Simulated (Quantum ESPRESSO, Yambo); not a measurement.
# Beyond one shot: GaN (honeycomb monolayer), part 2 of 2

Aim: iterate the self-energy on GaN (honeycomb monolayer) and follow the gap from cycle to cycle.

Quantum ESPRESSO 7.5 and Yambo 5.3.0; PBE and many-body steps on it, plane waves. Known limits of the many-body steps: not at the basis limit; no spin-orbit coupling.

So far. Step 4 (G0W0): The gap on the mesh goes from 2.16 eV to 4.10 eV, a correction of +1.94 eV. Step 5 (evGW0, cycle 1): Against G0W0 in Yambo (9×9×1 mesh, 71 bands, screening to 108.8 eV, Godby-Needs plasmon pole), the gap moves by +0.230 eV.

### Step 6. evGW0, cycle 2

Level of this step: evGW0 on PBE, plane waves, norm-conserving pseudopotentials (Yambo).

The corrected levels of the last cycle go back in.

Contents of gw3.in:

```
HF_and_locXC
gw0
dyson
ppa
em1d
rim_cut
rim_w
RandQpts= 3000000
RandGvec= 100 RL
CUTGeo= "slab z"
RandGvecW= 9 RL
EXXRLvcs= 104 Ry
VXCRLvcs= 416 Ry
Chimod= "HARTREE"
% BndsRnXp
 1 | 71 |
%
NGsBlkXp= 8 Ry
% LongDrXp
 1 | 1 | 0 |
%
% GbndRnge
 1 | 71 |
%
DysSolver= "n"
ExtendOut
PPAPntXp= 27.21138 eV
% QPkrange
 1 | 12 | 10 | 17 |
%
GfnQPdb= "E < ./gw2_fix/ndb.QP"
```

Started as:

```
> OMP_NUM_THREADS=1 mpirun -n 4 yambo -F gw3.in -J gw3,gw1_W -C gw3 > gw3.log
```

What it wrote:

```text
 Yambo, version 5.3.0

 [02] CORE Variables Setup
 =========================

  [... cell, symmetries and grids as in the set-up ...]

  [02.05] Energies & Occupations
  ==============================

  [X] === General ===
  [X] Electronic Temperature                        :  0.000000  0.000000 [eV K]
  [X] Bosonic    Temperature                        :  0.000000  0.000000 [eV K]
  [X] Finite Temperature mode                       : no
  [X] El. density                                   :  0.20763E+24 [cm-3]
[...]
Sx RL components                                 :  15037

  QP @ state[ 1 ] K range                          :   1  12
  QP @ state[ 1 ] b range                          :  10  17
  GF energies kind                                 : Perdew, Burke & Ernzerhof(X)+Perdew, Burke & Ernzerhof(C)+ E < ./gw1/ndb.QP + @E Fit+ E < ./gw2_fix/
  GF WF`s kind                                     : Perdew, Burke & Ernzerhof(X)+Perdew, Burke & Ernzerhof(C)
  Xs energies kind                                 : Perdew, Burke & Ernzerhof(X)+Perdew, Burke & Ernzerhof(C)
  Xs WF`s kind                                     : Perdew, Burke & Ernzerhof(X)+Perdew, Burke & Ernzerhof(C)

 [16] Game Over & Game summary
```

This step gave:

- quasiparticle gap on the mesh: 4.354 eV
- gap of the density functional on the mesh: 2.161 eV
- k of the valence top: 0.3333, 0.3333, 0
- k of the conduction bottom: 0, 0, 0
- least direct quasiparticle gap on the computed points: 4.571 eV

Against the cycle before, the gap moves by +0.024 eV.

The program's own table gives 4.664 eV, which is too large where the input levels are shifted: this version takes Σc at the unshifted level E₀, yet steps from the shifted one. The value above is the Newton step from E₀, E₀ + Z(Σc + Σx − Vxc), rebuilt from the printed columns.

### Step 7. evGW0, cycle 3

gw4.in, as its differences from gw3.in of step 6:

```diff
@@ -30,2 +30,2 @@
 %
-GfnQPdb= "E < ./gw2_fix/ndb.QP"
+GfnQPdb= "E < ./gw3_fix/ndb.QP"
```

Started as:

```
> OMP_NUM_THREADS=1 mpirun -n 4 yambo -F gw4.in -J gw4,gw1_W -C gw4 > gw4.log
```

What it wrote:

```text
 Yambo, version 5.3.0

 [02] CORE Variables Setup
 =========================

  [... cell, symmetries and grids as in the set-up ...]

  [02.05] Energies & Occupations
  ==============================

  [X] === General ===
  [X] Electronic Temperature                        :  0.000000  0.000000 [eV K]
  [X] Bosonic    Temperature                        :  0.000000  0.000000 [eV K]
  [X] Finite Temperature mode                       : no
  [X] El. density                                   :  0.20763E+24 [cm-3]
[...]
Sx RL components                                 :  15037

  QP @ state[ 1 ] K range                          :   1  12
  QP @ state[ 1 ] b range                          :  10  17
  GF energies kind                                 : Perdew, Burke & Ernzerhof(X)+Perdew, Burke & Ernzerhof(C)+ E < ./gw1/ndb.QP + @E Fit+ E < ./gw2_fix/
  GF WF`s kind                                     : Perdew, Burke & Ernzerhof(X)+Perdew, Burke & Ernzerhof(C)
  Xs energies kind                                 : Perdew, Burke & Ernzerhof(X)+Perdew, Burke & Ernzerhof(C)
  Xs WF`s kind                                     : Perdew, Burke & Ernzerhof(X)+Perdew, Burke & Ernzerhof(C)

 [16] Game Over & Game summary
```

This step gave:

* quasiparticle gap on the mesh: 4.356 eV
* gap of the density functional on the mesh: 2.161 eV
* k of the valence top: 0.3333, 0.3333, 0
* k of the conduction bottom: 0, 0, 0
* least direct quasiparticle gap on the computed points: 4.574 eV

Against the cycle before, the gap moves by +0.002 eV.

The program's own table gives 4.670 eV, which is too large where the input levels are shifted: this version takes Σc at the unshifted level E₀, yet steps from the shifted one. The value above is the Newton step from E₀, E₀ + Z(Σc + Σx − Vxc), rebuilt from the printed columns.

### Step 8. evGW, cycle 1

This step: evGW on PBE, plane waves, norm-conserving pseudopotentials.

gw5.in, as its differences from gw4.in of step 7:

```diff
@@ -30,2 +30,3 @@
 %
-GfnQPdb= "E < ./gw3_fix/ndb.QP"
+GfnQPdb= "E < ./gw1/ndb.QP"
+XfnQPdb= "E < ./gw1/ndb.QP"
```

Started as:

```
> OMP_NUM_THREADS=1 mpirun -n 4 yambo -F gw5.in -J gw5 -C gw5 > gw5.log
```

What it wrote:

```text
 Yambo, version 5.3.0

 [02] CORE Variables Setup
 =========================

  [... cell, symmetries and grids as in the set-up ...]

  [02.05] Energies & Occupations
  ==============================

  [X] === General ===
  [X] Electronic Temperature                        :  0.000000  0.000000 [eV K]
  [X] Bosonic    Temperature                        :  0.000000  0.000000 [eV K]
  [X] Finite Temperature mode                       : no
  [X] El. density                                   :  0.20763E+24 [cm-3]
[...]
Sx RL components                                 :  15037

  QP @ state[ 1 ] K range                          :   1  12
  QP @ state[ 1 ] b range                          :  10  17
  GF energies kind                                 : Perdew, Burke & Ernzerhof(X)+Perdew, Burke & Ernzerhof(C)+ E < ./gw1/ndb.QP + @E Fit
  GF WF`s kind                                     : Perdew, Burke & Ernzerhof(X)+Perdew, Burke & Ernzerhof(C)
  Xs energies kind                                 : Perdew, Burke & Ernzerhof(X)+Perdew, Burke & Ernzerhof(C)
  Xs WF`s kind                                     : Perdew, Burke & Ernzerhof(X)+Perdew, Burke & Ernzerhof(C)

 [18] Game Over & Game summary
```

Numbers from this step:

```yaml
quasiparticle_gap_on_the_mesh: 4.714 eV
gap_of_the_density_functional_on_the_mesh: 2.161 eV
k_of_the_valence_top: 0.3333, 0.3333, 0
k_of_the_conduction_bottom: 0, 0, 0
least_direct_quasiparticle_gap_on_the_computed_points: 4.894 eV
```

Against G0W0 in Yambo (9×9×1 mesh, 71 bands, screening to 108.8 eV, Godby-Needs plasmon pole), the gap moves by +0.614 eV.

The program's own table gives 4.959 eV, which is too large where the input levels are shifted: this version takes Σc at the unshifted level E₀, yet steps from the shifted one. The value above is the Newton step from E₀, E₀ + Z(Σc + Σx − Vxc), rebuilt from the printed columns.

### Step 9. evGW, cycle 2

gw6.in, as its differences from gw5.in of step 8:

```diff
@@ -30,3 +30,3 @@
 %
-GfnQPdb= "E < ./gw1/ndb.QP"
-XfnQPdb= "E < ./gw1/ndb.QP"
+GfnQPdb= "E < ./gw5_fix/ndb.QP"
+XfnQPdb= "E < ./gw5_fix/ndb.QP"
```

Started as:

```
> OMP_NUM_THREADS=1 mpirun -n 4 yambo -F gw6.in -J gw6 -C gw6 > gw6.log
```

What it wrote:

```text
 Yambo, version 5.3.0

 [02] CORE Variables Setup
 =========================

  [... cell, symmetries and grids as in the set-up ...]

  [02.05] Energies & Occupations
  ==============================

  [X] === General ===
  [X] Electronic Temperature                        :  0.000000  0.000000 [eV K]
  [X] Bosonic    Temperature                        :  0.000000  0.000000 [eV K]
  [X] Finite Temperature mode                       : no
  [X] El. density                                   :  0.20763E+24 [cm-3]
[...]
Sx RL components                                 :  15037

  QP @ state[ 1 ] K range                          :   1  12
  QP @ state[ 1 ] b range                          :  10  17
  GF energies kind                                 : Perdew, Burke & Ernzerhof(X)+Perdew, Burke & Ernzerhof(C)+ E < ./gw1/ndb.QP + @E Fit+ E < ./gw5_fix/
  GF WF`s kind                                     : Perdew, Burke & Ernzerhof(X)+Perdew, Burke & Ernzerhof(C)
  Xs energies kind                                 : Perdew, Burke & Ernzerhof(X)+Perdew, Burke & Ernzerhof(C)
  Xs WF`s kind                                     : Perdew, Burke & Ernzerhof(X)+Perdew, Burke & Ernzerhof(C)

 [18] Game Over & Game summary
```

This step gave:

| Item | Value |
| --- | --- |
| quasiparticle gap on the mesh | 4.877 eV |
| gap of the density functional on the mesh | 2.161 eV |
| k of the valence top | 0.3333, 0.3333, 0 |
| k of the conduction bottom | 0, 0, 0 |
| least direct quasiparticle gap on the computed points | 5.050 eV |

Against the cycle before, the gap moves by +0.163 eV.

The program's own table gives 5.174 eV, which is too large where the input levels are shifted: this version takes Σc at the unshifted level E₀, yet steps from the shifted one. The value above is the Newton step from E₀, E₀ + Z(Σc + Σx − Vxc), rebuilt from the printed columns.

### Step 10. evGW, cycle 3

gw7.in, as its differences from gw6.in of step 9:

```diff
@@ -30,3 +30,3 @@
 %
-GfnQPdb= "E < ./gw5_fix/ndb.QP"
-XfnQPdb= "E < ./gw5_fix/ndb.QP"
+GfnQPdb= "E < ./gw6_fix/ndb.QP"
+XfnQPdb= "E < ./gw6_fix/ndb.QP"
```

Started as:

```
> OMP_NUM_THREADS=1 mpirun -n 4 yambo -F gw7.in -J gw7 -C gw7 > gw7.log
```

What it wrote:

```text
 Yambo, version 5.3.0

 [02] CORE Variables Setup
 =========================

  [... cell, symmetries and grids as in the set-up ...]

  [02.05] Energies & Occupations
  ==============================

  [X] === General ===
  [X] Electronic Temperature                        :  0.000000  0.000000 [eV K]
  [X] Bosonic    Temperature                        :  0.000000  0.000000 [eV K]
  [X] Finite Temperature mode                       : no
  [X] El. density                                   :  0.20763E+24 [cm-3]
[...]
Sx RL components                                 :  15037

  QP @ state[ 1 ] K range                          :   1  12
  QP @ state[ 1 ] b range                          :  10  17
  GF energies kind                                 : Perdew, Burke & Ernzerhof(X)+Perdew, Burke & Ernzerhof(C)+ E < ./gw1/ndb.QP + @E Fit+ E < ./gw5_fix/
  GF WF`s kind                                     : Perdew, Burke & Ernzerhof(X)+Perdew, Burke & Ernzerhof(C)
  Xs energies kind                                 : Perdew, Burke & Ernzerhof(X)+Perdew, Burke & Ernzerhof(C)
  Xs WF`s kind                                     : Perdew, Burke & Ernzerhof(X)+Perdew, Burke & Ernzerhof(C)

 [18] Game Over & Game summary
```

Numbers from this step:

* quasiparticle gap on the mesh: 4.919 eV
* gap of the density functional on the mesh: 2.161 eV
* k of the valence top: 0.3333, 0.3333, 0
* k of the conduction bottom: 0, 0, 0
* least direct quasiparticle gap on the computed points: 5.091 eV

Against the cycle before, the gap moves by +0.042 eV.

The program's own table gives 5.228 eV, which is too large where the input levels are shifted: this version takes Σc at the unshifted level E₀, yet steps from the shifted one. The value above is the Newton step from E₀, E₀ + Z(Σc + Σx − Vxc), rebuilt from the printed columns.

### Step 11. evGW, cycle 4

gw8.in, as its differences from gw7.in of step 10:

```diff
@@ -30,3 +30,3 @@
 %
-GfnQPdb= "E < ./gw6_fix/ndb.QP"
-XfnQPdb= "E < ./gw6_fix/ndb.QP"
+GfnQPdb= "E < ./gw7_fix/ndb.QP"
+XfnQPdb= "E < ./gw7_fix/ndb.QP"
```

Started as:

```
> OMP_NUM_THREADS=1 mpirun -n 4 yambo -F gw8.in -J gw8 -C gw8 > gw8.log
```

What it wrote:

```text
 Yambo, version 5.3.0

 [02] CORE Variables Setup
 =========================

  [... cell, symmetries and grids as in the set-up ...]

  [02.05] Energies & Occupations
  ==============================

  [X] === General ===
  [X] Electronic Temperature                        :  0.000000  0.000000 [eV K]
  [X] Bosonic    Temperature                        :  0.000000  0.000000 [eV K]
  [X] Finite Temperature mode                       : no
  [X] El. density                                   :  0.20763E+24 [cm-3]
[...]
Sx RL components                                 :  15037

  QP @ state[ 1 ] K range                          :   1  12
  QP @ state[ 1 ] b range                          :  10  17
  GF energies kind                                 : Perdew, Burke & Ernzerhof(X)+Perdew, Burke & Ernzerhof(C)+ E < ./gw1/ndb.QP + @E Fit+ E < ./gw5_fix/
  GF WF`s kind                                     : Perdew, Burke & Ernzerhof(X)+Perdew, Burke & Ernzerhof(C)
  Xs energies kind                                 : Perdew, Burke & Ernzerhof(X)+Perdew, Burke & Ernzerhof(C)
  Xs WF`s kind                                     : Perdew, Burke & Ernzerhof(X)+Perdew, Burke & Ernzerhof(C)

 [18] Game Over & Game summary
```

Numbers from this step:

| Item | Value |
| --- | --- |
| quasiparticle gap on the mesh | 4.929 eV |
| gap of the density functional on the mesh | 2.161 eV |
| k of the valence top | 0.3333, 0.3333, 0 |
| k of the conduction bottom | 0, 0, 0 |
| least direct quasiparticle gap on the computed points | 5.102 eV |

Against the cycle before, the gap moves by +0.011 eV.

The program's own table gives 5.241 eV, which is too large where the input levels are shifted: this version takes Σc at the unshifted level E₀, yet steps from the shifted one. The value above is the Newton step from E₀, E₀ + Z(Σc + Σx − Vxc), rebuilt from the printed columns.

### Step 12. The runs together

```
           run   mesh  bands  screening cutoff (eV)  DFT gap (eV)  gap on the mesh (eV)  direct (eV)
          G0W0  9×9×1     71                  108.8         2.161                 4.100        4.323
evGW0, cycle 1  9×9×1     71                  108.8         2.161                 4.330        4.545
evGW0, cycle 2  9×9×1     71                  108.8         2.161                 4.354        4.571
evGW0, cycle 3  9×9×1     71                  108.8         2.161                 4.356        4.574
 evGW, cycle 1  9×9×1     71                  108.8         2.161                 4.714        4.894
 evGW, cycle 2  9×9×1     71                  108.8         2.161                 4.877        5.050
 evGW, cycle 3  9×9×1     71                  108.8         2.161                 4.919        5.091
 evGW, cycle 4  9×9×1     71                  108.8         2.161                 4.929        5.102
```

### Step 13. What came out

```json
{"G0W0": "4.100 eV", "evGW0, cycle 1": "4.330 eV", "evGW0, cycle 2": "4.354 eV", "evGW0, cycle 3": "4.356 eV", "evGW, cycle 1": "4.714 eV", "evGW, cycle 2": "4.877 eV", "evGW, cycle 3": "4.919 eV", "evGW, cycle 4": "4.929 eV", "known limits": "not at the basis limit; no spin-orbit coupling"}
```

**Reading.** evGW0 ends at 4.36 eV, +0.26 eV from G0W0, after 3 cycles; the last moved the gap by 0.002 eV. evGW ends at 4.93 eV, +0.83 eV from G0W0, after 4 cycles; the last moved the gap by 0.011 eV. Bands and cutoff are finite, so the gap is not at the basis limit. The miss can reach some tenths of an eV and take either sign; the mesh is an error of its own. The many-body steps are scalar-relativistic: spin-orbit coupling is not in them.

[Paths, hosts, dates, memory and timing lines, banners, echoed tables and standing remarks are left out of the program output.]

[Logs are printed without paths, hosts, clocks, repeated set-up lines and the standing remarks that a program may print on its own settings, such as how far it seeks lower states.]

[Runs of the session that timed out or met a known fault of the program may be left out.]

[Hosts, paths, dates, database ids (printed as entryN), source tags and the programs' standing remarks are cut or masked in the printed files.]
